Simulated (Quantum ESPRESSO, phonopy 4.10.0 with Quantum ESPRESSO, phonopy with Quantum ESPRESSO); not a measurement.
**MoS2, 1 layer: zone-centre modes from displaced atoms**

Is this structure of MoS2, 1 layer stable at the zone centre?

Method: DFT LDA, plane waves, GBRV ultrasoft pseudopotentials (first level), in Quantum ESPRESSO 7.5.

## (1) The structure

The cell holds 3 atoms: 1 Mo and 2 S. Its edges and angles: a = 3.160 Å, b = 3.160 Å, c = 18.140 Å, α = 90.0°, β = 90.0°, γ = 120.0°. Vacuum lies along c.

## (2) The level's own cell, Quantum ESPRESSO LDA

A level has its own equilibrium cell, which is sought here; levels that aren't relaxed below take the first one's cell. Plane waves with GBRV ultrasoft potentials: the basis doesn't move with the atoms and converges with the cutoff.

relax.py

```python
import os
import numpy as np
from ase.io import read, write
from ase.calculators.espresso import Espresso, EspressoProfile
from ase.constraints import FixSymmetry
from ase.optimize import BFGS
from ase.filters import FrechetCellFilter

def calculator(label):
    return Espresso(profile=EspressoProfile(command='mpirun -n 4 pw.x -nk 4', pseudo_dir=os.path.abspath('pseudo')), directory=label,
                    pseudopotentials={'Mo': 'Mo.upf', 'S': 'S.upf'}, kpts=(9, 9, 1),
                    input_data=dict(ecutwfc=54.0, ecutrho=324.0, occupations='smearing', smearing='gaussian', degauss=0.002, conv_thr=1e-10,
                                    mixing_beta=0.7, electron_maxstep=200, tprnfor=True, tstress=True))

atoms = read('POSCAR')
atoms.set_constraint(FixSymmetry(atoms, symprec=1e-3))
atoms.calc = calculator('relax')
opt = BFGS(FrechetCellFilter(atoms, mask=[1, 1, 0, 0, 0, 1]), trajectory='relax.traj')
if not opt.run(fmax=0.002, steps=80):
    raise RuntimeError('relaxation not converged')
print('cell', atoms.cell.cellpar().round(4), 'volume per atom', round(atoms.get_volume() / len(atoms), 4))
```

POSCAR

```
Mo S 
 1.0000000000000000
     1.5800000000000001   -2.7366402759588260    0.0000000000000000
     1.5800000000000001    2.7366402759588260    0.0000000000000000
     0.0000000000000000    0.0000000000000000   18.1400000000000006
 Mo  S  
   1   2
Direct
  0.3333333333333332  0.6666666666666665  0.5000000000000000
  0.6666666666666665  0.3333333333333333  0.5865490628445424
  0.6666666666666665  0.3333333333333333  0.4134509371554576
```

Launch:

```console
$ python relax.py
```

Output:

```text
[clock times left out]
Step          Energy          fmax
BFGS:    0    -2556.340119        0.613865
BFGS:    1    -2556.357452        0.449911
BFGS:    2    -2556.372589        0.110938
BFGS:    3    -2556.372959        0.078509
BFGS:    4    -2556.373964        0.037970
BFGS:    5    -2556.374030        0.010388
BFGS:    6    -2556.374030        0.001436
cell [  3.119   3.119  18.14   90.     90.    120.   ] volume per atom 50.9433
```

Wall time 2.3 min (4 MPI ranks of Arm Neoverse V1, shared host).

Step by step:

```tsv
step	energy less that of the first step (eV)	largest force (eV/Å)	volume (Å³)
1	0.0000	0.5879	156.87
2	-0.0173	0.3747	155.96
3	-0.0325	0.1109	153.81
4	-0.0328	0.0785	153.76
5	-0.0338	0.0091	153.17
6	-0.0339	0.0091	152.90
7	-0.0339	0.0014	152.83
```

```tsv
cell as run	before	after	change
a (Å)	3.160	3.119	-1.3 %
b (Å)	3.160	3.119	-1.3 %
```

The atoms that moved most (Å, along periodic axes as changes of fractional coordinates times the final cell, across vacuum about the mean position):

```tsv
atom	dx	dy	dz	length
S3	0.000	0.000	0.017	0.017
S2	0.000	0.000	-0.017	0.017
```

The relaxed structure:

```xyz
3
Lattice="1.5595 -2.7012 0.0000 1.5595 2.7012 0.0000 0.0000 0.0000 18.1400" Properties=species:S:1:pos:R:3
Mo    1.5595    0.9004    9.0700
S     1.5595   -0.9004   10.6234
S     1.5595   -0.9004    7.5166
```

Worked out from the results:

```
area per atom : 2.808 Å²
```

The cutoff is raised for this step, since the stress converges more slowly than the forces and a low one would shrink the cell.

## (3) Forces on displaced atoms, Quantum ESPRESSO LDA (own cell)

At the zone centre all cells move alike, so single atoms of the unit cell are moved, by 0.02 Å along the few directions that symmetry leaves unlike. In this tall cell the chosen directions point almost along c, so the in-plane shifts are only some thousandths of an Å and the in-plane and shear modes carry more noise.

forces.py

```python
import os
import numpy as np
from ase.io import read, write
from ase.calculators.espresso import Espresso, EspressoProfile
from glob import glob

def calculator(label):
    return Espresso(profile=EspressoProfile(command='mpirun -n 4 pw.x -nk 4', pseudo_dir=os.path.abspath('pseudo')), directory=label,
                    pseudopotentials={'Mo': 'Mo.upf', 'S': 'S.upf'}, kpts=(9, 9, 1),
                    input_data=dict(ecutwfc=40.0, ecutrho=240.0, occupations='smearing', smearing='gaussian', degauss=0.002, conv_thr=1e-10,
                                    mixing_beta=0.7, electron_maxstep=200, tprnfor=True, tstress=False))

forces = []
for name in sorted(glob('POSCAR-*')):
    atoms = read(name, format='vasp')
    atoms.calc = calculator(name.replace('POSCAR', 'disp'))
    forces.append(atoms.get_forces())
    print(name, 'energy', round(atoms.get_potential_energy(), 6), 'eV  largest force', round(float(abs(forces[-1]).max()), 5), 'eV/A', flush=True)
np.save('forces.npy', np.array(forces))
```

POSCAR

```
Mo S 
 1.0000000000000000
     1.5595169771174744   -2.7011626396336967    0.0000000000000000
     1.5595169771174748    2.7011626396336967    0.0000000000000000
     0.0000000000000000    0.0000000000000000   18.1400000000000006
 Mo  S  
   1   2
Direct
  0.3333333333333333  0.6666666666666666  0.5000000000000000
  0.6666666666666665  0.3333333333333333  0.5856343000000001
  0.6666666666666665  0.3333333333333333  0.4143657000000000
```

displace.py

```python
import phonopy
from phonopy.interface.calculator import read_crystal_structure, write_supercells_with_displacements

cell, info = read_crystal_structure('POSCAR', interface_mode='vasp')
ph = phonopy.Phonopy(cell, supercell_matrix=[1, 1, 1], primitive_matrix='P')
ph.generate_displacements(distance=0.02)
write_supercells_with_displacements('vasp', ph.supercell, ph.supercells_with_displacements)
ph.save('phonopy_disp.yaml')
print(len(ph.supercells_with_displacements), 'displaced supercells of', len(ph.supercell), 'atoms')
```

Launch:

```console
$ python displace.py
$ python forces.py
```

Output:

```text
POSCAR-001 energy -2556.353066 eV  largest force 0.63698 eV/A
POSCAR-002 energy -2556.355931 eV  largest force 0.34975 eV/A
POSCAR-003 energy -2556.355868 eV  largest force 0.36333 eV/A
```

It took 80 s on 4 MPI ranks.

The largest force components lie between 0.35 and 0.64 eV/Å. The forces are taken at 40 Ry, well under the cutoff of the relaxation, so they carry a larger basis error.

## (4) From forces to phonons, Quantum ESPRESSO LDA (own cell)

Forces over shifts give the constants, symmetry fills in the rest, and the drift of the forces is removed so that the acoustic modes vanish at Γ.

phonons.py

```python
import numpy as np
import phonopy

ph = phonopy.load('phonopy_disp.yaml', produce_fc=False, is_nac=False)
f = np.load('forces.npy')
ph.forces = f - f.mean(axis=1, keepdims=True)
ph.produce_force_constants()
ph.symmetrize_force_constants()
ph.run_qpoints([[0, 0, 0]])
print('THz', np.round(ph.qpoints.frequencies[0], 3))
ph.set_irreps([0, 0, 0], degeneracy_tolerance=0.05)
ph.show_irreps()
```

Launch:

```console
$ python phonons.py
```

Output:

```text
THz [-0.    -0.     0.     8.702  8.702 11.776 11.776 12.347 14.336]

-------------------------------
  Irreducible representations
-------------------------------
q-point: [0. 0. 0.]
Point group: -6m2
Point group at q-point: -6m2

Original rotation matrices:

     1         2         3         4         5         6
 --------  --------  --------  --------  --------  --------
  1  0  0  -1  1  0   0 -1  0   1  0  0  -1  1  0   0 -1  0
  0  1  0  -1  0  0   1 -1  0   0  1  0  -1  0  0   1 -1  0
  0  0  1   0  0 -1   0  0  1   0  0 -1   0  0  1   0  0 -1

     7         8         9        10        11        12
 --------  --------  --------  --------  --------  --------
  0 -1  0   1  0  0  -1  1  0   0 -1  0   1  0  0  -1  1  0
 -1  0  0   1 -1  0   0  1  0  -1  0  0   1 -1  0   0  1  0
  0  0 -1   0  0  1   0  0 -1   0  0  1   0  0 -1   0  0  1

Transformation matrix:

 1.000  0.000  0.000
 0.000  1.000  0.000
 0.000  0.000  1.000

Rotation matrices after transformation matrix:

     E        S3        C3        sgh       C3        S3
 --------  --------  --------  --------  --------  --------
  1  0  0  -1  1  0   0 -1  0   1  0  0  -1  1  0   0 -1  0
  0  1  0  -1  0  0   1 -1  0   0  1  0  -1  0  0   1 -1  0
  0  0  1   0  0 -1   0  0  1   0  0 -1   0  0  1   0  0 -1

    C'2       sgv       C'2       sgv       C'2       sgv
 --------  --------  --------  --------  --------  --------
  0 -1  0   1  0  0  -1  1  0   0 -1  0   1  0  0  -1  1  0
 -1  0  0   1 -1  0   0  1  0  -1  0  0   1 -1  0   0  1  0
  0  0 -1   0  0  1   0  0 -1   0  0  1   0  0 -1   0  0  1

Character table:

  1 (  -0.000): Not found. Try adjusting tolerance value in IRREPS.
    ( 3,   0.0) ( 2, 180.0) ( 0,   0.0) ( 1,   0.0) ( 0,   0.0) ( 2, 180.0)
    ( 1, 180.0) ( 1,   0.0) ( 1, 180.0) ( 1,   0.0) ( 1, 180.0) ( 1,   0.0)

  4 (   8.702): E''
    ( 2,   0.0) ( 1,   0.0) ( 1, 180.0) ( 2, 180.0) ( 1, 180.0) ( 1,   0.0)
    ( 0,   0.0) ( 0,   0.0) ( 0,   0.0) ( 0,   0.0) ( 0,   0.0) ( 0,   0.0)

  6 (  11.776): E'
    ( 2,   0.0) ( 1, 180.0) ( 1, 180.0) ( 2,   0.0) ( 1, 180.0) ( 1, 180.0)
    ( 0,   0.0) ( 0,   0.0) ( 0,   0.0) ( 0,   0.0) ( 0,   0.0) ( 0,   0.0)

  8 (  12.347): A1'
    ( 1,   0.0) ( 1,   0.0) ( 1,   0.0) ( 1,   0.0) ( 1,   0.0) ( 1,   0.0)
    ( 1,   0.0) ( 1,   0.0) ( 1,   0.0) ( 1,   0.0) ( 1,   0.0) ( 1,   0.0)

  9 (  14.336): A2''
    ( 1,   0.0) ( 1, 180.0) ( 1,   0.0) ( 1, 180.0) ( 1,   0.0) ( 1, 180.0)
    ( 1, 180.0) ( 1,   0.0) ( 1, 180.0) ( 1,   0.0) ( 1, 180.0) ( 1,   0.0)
```

Numbers from this step:

- highest optical zone-centre mode (no LO-TO term): 478.2 cm⁻¹
- lowest optical zone-centre mode: 290.3 cm⁻¹

No LO-TO term; unit eigenvectors of the mass-weighted matrix. Modes at Γ, with each element's share of the kinetic energy:

```tsv
mode	frequency (cm⁻¹)	Mo %	S %
1	0.0	60	40
2	0.0	60	40
3	0.0	60	40
4	290.3	0	100
5	290.3	0	100
6	392.8	40	60
7	392.8	40	60
8	411.9	0	100
9	478.2	40	60
```

Displacements in mode 5 (290.3 cm⁻¹), the largest set to 1:
```
Mo1  0.00  0.00  0.00
S2   1.00  0.18  0.00
S3  -1.00 -0.18  0.00
```

Displacements in mode 9 (478.2 cm⁻¹), the largest set to 1:
```
Mo1  0.00  0.00  0.67
S2   0.00  0.00 -1.00
S3   0.00  0.00 -1.00
```

The lowest optical mode at Γ lies at 290 cm⁻¹.

## (5) The level's own cell, Quantum ESPRESSO PBEsol

A level has its own equilibrium cell, which is sought here; levels that aren't relaxed below take the first one's cell. Plane waves with GBRV ultrasoft potentials: the basis doesn't move with the atoms and converges with the cutoff.

The potential files change with the level, under the same file names as before.

This step: DFT PBEsol, plane waves, GBRV ultrasoft pseudopotentials (Quantum ESPRESSO 7.5).

relax.py is that of step 2.

POSCAR is that of step 3.

Launch:

```console
$ python relax.py
```

Output:

```text
[clock times left out]
Step          Energy          fmax
BFGS:    0    -2552.076510        0.282421
BFGS:    1    -2552.079714        0.204390
BFGS:    2    -2552.082500        0.046675
BFGS:    3    -2552.082617        0.048044
BFGS:    4    -2552.082989        0.019950
BFGS:    5    -2552.083020        0.004640
BFGS:    6    -2552.083010        0.000198
cell [  3.1388   3.1388  18.14    90.      90.     120.    ] volume per atom 51.5903
```

The job ended after 2.3 min (4 MPI ranks; 9 min of CPU time).

Step by step:

```tsv
step	energy less that of the first step (eV)	largest force (eV/Å)	volume (Å³)
1	0.0000	0.2302	152.83
2	-0.0032	0.1342	153.24
3	-0.0060	0.0467	154.16
4	-0.0061	0.0480	154.28
5	-0.0065	0.0200	154.76
6	-0.0065	0.0046	154.78
7	-0.0065	0.0002	154.77
```

```tsv
cell as run	before	after	change
a (Å)	3.119	3.139	+0.6 %
b (Å)	3.119	3.139	+0.6 %
```

The relaxed structure:

```
Mo S
1.0
     1.56939   -2.71826    0.00000
     1.56939    2.71826    0.00000
     0.00000    0.00000   18.14000
Mo S
1 2
Direct
  0.33333 0.66667 0.50000
  0.66667 0.33333 0.58589
  0.66667 0.33333 0.41411
```

Numbers from this step:

```
area per atom : 2.844 Å²
```

The cutoff is raised for this step, since the stress converges more slowly than the forces and a low one would shrink the cell.

## (6) Forces on displaced atoms, Quantum ESPRESSO PBEsol (own cell)

In this tall cell the chosen directions point almost along c, so the in-plane shifts are only some thousandths of an Å and the in-plane and shear modes carry more noise.

forces.py is that of step 3.

POSCAR

```
Mo S 
 1.0000000000000000
     1.5693899162566136   -2.7182630718427201    0.0000000000000000
     1.5693899162566136    2.7182630718427201    0.0000000000000000
     0.0000000000000000    0.0000000000000000   18.1400000000000006
 Mo  S  
   1   2
Direct
  0.3333333333333331  0.6666666666666665  0.5000000000000000
  0.6666666666666665  0.3333333333333333  0.5858906000000000
  0.6666666666666665  0.3333333333333333  0.4141094000000000
```

displace.py is that of step 3.

Launch:

```console
$ python displace.py
$ python forces.py
```

Output:

```text
POSCAR-001 energy -2552.063401 eV  largest force 0.62329 eV/A
POSCAR-002 energy -2552.0662 eV  largest force 0.34137 eV/A
POSCAR-003 energy -2552.066149 eV  largest force 0.35474 eV/A
```

Wall time 73 s (4 MPI ranks); 4.8 min of CPU time.

The largest force components lie between 0.34 and 0.62 eV/Å. The forces are taken at 40 Ry, well under the cutoff of the relaxation, so they carry a larger basis error.

## (7) From forces to phonons, Quantum ESPRESSO PBEsol (own cell)

phonons.py is that of step 4.

Launch:

```console
$ python phonons.py
```

Output:

```text
THz [-0.     0.     0.     8.579  8.579 11.586 11.586 12.196 14.179]

-------------------------------
  Irreducible representations
-------------------------------
q-point: [0. 0. 0.]
Point group: -6m2
Point group at q-point: -6m2

Original rotation matrices:

     1         2         3         4         5         6
 --------  --------  --------  --------  --------  --------
  1  0  0  -1  1  0   0 -1  0   1  0  0  -1  1  0   0 -1  0
  0  1  0  -1  0  0   1 -1  0   0  1  0  -1  0  0   1 -1  0
  0  0  1   0  0 -1   0  0  1   0  0 -1   0  0  1   0  0 -1

     7         8         9        10        11        12
 --------  --------  --------  --------  --------  --------
  0 -1  0   1  0  0  -1  1  0   0 -1  0   1  0  0  -1  1  0
 -1  0  0   1 -1  0   0  1  0  -1  0  0   1 -1  0   0  1  0
  0  0 -1   0  0  1   0  0 -1   0  0  1   0  0 -1   0  0  1

Transformation matrix:

 1.000  0.000  0.000
 0.000  1.000  0.000
 0.000  0.000  1.000

Rotation matrices after transformation matrix:

     E        S3        C3        sgh       C3        S3
 --------  --------  --------  --------  --------  --------
  1  0  0  -1  1  0   0 -1  0   1  0  0  -1  1  0   0 -1  0
  0  1  0  -1  0  0   1 -1  0   0  1  0  -1  0  0   1 -1  0
  0  0  1   0  0 -1   0  0  1   0  0 -1   0  0  1   0  0 -1

    C'2       sgv       C'2       sgv       C'2       sgv
 --------  --------  --------  --------  --------  --------
  0 -1  0   1  0  0  -1  1  0   0 -1  0   1  0  0  -1  1  0
 -1  0  0   1 -1  0   0  1  0  -1  0  0   1 -1  0   0  1  0
  0  0 -1   0  0  1   0  0 -1   0  0  1   0  0 -1   0  0  1

Character table:

  1 (  -0.000): Not found. Try adjusting tolerance value in IRREPS.
    ( 3,   0.0) ( 2, 180.0) ( 0,   0.0) ( 1,   0.0) ( 0,   0.0) ( 2, 180.0)
    ( 1, 180.0) ( 1,   0.0) ( 1, 180.0) ( 1,   0.0) ( 1, 180.0) ( 1,   0.0)

  4 (   8.579): E''
    ( 2,   0.0) ( 1,   0.0) ( 1, 180.0) ( 2, 180.0) ( 1, 180.0) ( 1,   0.0)
    ( 0,   0.0) ( 0,   0.0) ( 0,   0.0) ( 0,   0.0) ( 0,   0.0) ( 0,   0.0)

  6 (  11.586): E'
    ( 2,   0.0) ( 1, 180.0) ( 1, 180.0) ( 2,   0.0) ( 1, 180.0) ( 1, 180.0)
    ( 0,   0.0) ( 0,   0.0) ( 0,   0.0) ( 0,   0.0) ( 0,   0.0) ( 0,   0.0)

  8 (  12.196): A1'
    ( 1,   0.0) ( 1,   0.0) ( 1,   0.0) ( 1,   0.0) ( 1,   0.0) ( 1,   0.0)
    ( 1,   0.0) ( 1,   0.0) ( 1,   0.0) ( 1,   0.0) ( 1,   0.0) ( 1,   0.0)

  9 (  14.179): A2''
    ( 1,   0.0) ( 1, 180.0) ( 1,   0.0) ( 1, 180.0) ( 1,   0.0) ( 1, 180.0)
    ( 1, 180.0) ( 1,   0.0) ( 1, 180.0) ( 1,   0.0) ( 1, 180.0) ( 1,   0.0)
```

Numbers from this step:

| Property | Result |
| --- | --- |
| highest optical zone-centre mode (no LO-TO term) | 473.0 cm⁻¹ |
| lowest optical zone-centre mode | 286.2 cm⁻¹ |

No LO-TO term; unit eigenvectors of the mass-weighted matrix. The modes at Γ (shares of kinetic energy by element, %):

```tsv
mode	frequency (cm⁻¹)	Mo %	S %
1	0.0	60	40
2	0.0	60	40
3	0.0	60	40
4	286.2	0	100
5	286.2	0	100
6	386.5	40	60
7	386.5	40	60
8	406.8	0	100
9	473.0	40	60
```

The highest optical mode goes from 478 cm⁻¹ in the first level to 473 cm⁻¹, in a cell 1.3 % larger, which alone would push it that way.

## (8) Side by side: Quantum ESPRESSO LDA GBRV ultrasoft 40 (own cell) and Quantum ESPRESSO PBEsol GBRV ultrasoft 40 (own cell)

Modes are matched by rank at each shared wavevector, so modes of unlike symmetry can be paired where their order differs.

Worked out from the results:

- root-mean-square difference: 5.27 cm⁻¹
- largest difference: 6.34 cm⁻¹

Mode numbers are those of the first run; the acoustic modes at Γ are left out. Frequencies side by side, by row:

```tsv
q (reciprocal lattice)	mode	Quantum ESPRESSO LDA GBRV ultrasoft 40 (own cell) (cm⁻¹)	Quantum ESPRESSO PBEsol GBRV ultrasoft 40 (own cell) (cm⁻¹)
0 0 0	4	290.3	286.2
0 0 0	5	290.3	286.2
0 0 0	6	392.8	386.5
0 0 0	7	392.8	386.5
0 0 0	8	411.9	406.8
0 0 0	9	478.2	473
```

The largest difference on the solved modes is 6.3 cm⁻¹, 1.3 % of the first level's highest frequency, between 393 and 386 cm⁻¹ as paired by rank.

## (9) The ladder

Results and cost are set side by side.

Optical modes at the zone centre, no LO-TO term; the CPU times of displaced-cell rows hold their relaxation where they had one. Levels:

```tsv
level	volume (Å³/atom)	highest (cm⁻¹)	median (cm⁻¹)	lowest optical (cm⁻¹)	imaginary modes	CPU time (s)
Quantum ESPRESSO LDA GBRV ultrasoft 40 (own cell)	50.94	478.2	392.8	290.3	0	874.1
Quantum ESPRESSO PBEsol GBRV ultrasoft 40 (own cell)	51.59	473	386.5	286.2	0	826.8
```

The highest mode spans 473.0 to 478.2 cm⁻¹ over the rows.

## (10) Summary of results

```
space group after relaxation                                                          : P-6m2
highest and lowest optical mode, Quantum ESPRESSO LDA GBRV ultrasoft 40 (own cell)    : 478 and 290 cm⁻¹
highest and lowest optical mode, Quantum ESPRESSO PBEsol GBRV ultrasoft 40 (own cell) : 473 and 286 cm⁻¹
highest optical zone-centre mode (no LO-TO term) (first level)                        : 478.2 cm⁻¹
```

With Quantum ESPRESSO LDA the optical modes of MoS2 at the zone centre run from 290 to 478 cm⁻¹, so it is stable at Γ. Each in its own relaxed cell, Quantum ESPRESSO PBEsol GBRV ultrasoft 40 misses Quantum ESPRESSO LDA GBRV ultrasoft 40 by 1.1 % of its highest frequency (root mean square). Where modes are paired by rank, a crossing of modes can hide larger changes than these shares show. No row of the table has an imaginary mode at the zone centre; other wavevectors were not solved. These are harmonic frequencies at zero temperature: anharmonic shifts and linewidths and thermal expansion are left out. The sheet is repeated along c with vacuum between and no cut of the Coulomb interaction. The cell holds a single layer. Volumes include the vacuum, so their changes are changes of area.

[Host names and launcher messages were left out of these logs when they were recorded.]

[Logs are printed without paths, hosts, clocks, repeated set-up lines and the standing remarks that a program may print on its own settings, such as how far it seeks lower states.]

[Hosts, paths, dates, database ids (printed as entryN), source tags and the programs' standing remarks are cut or masked in the printed files.]
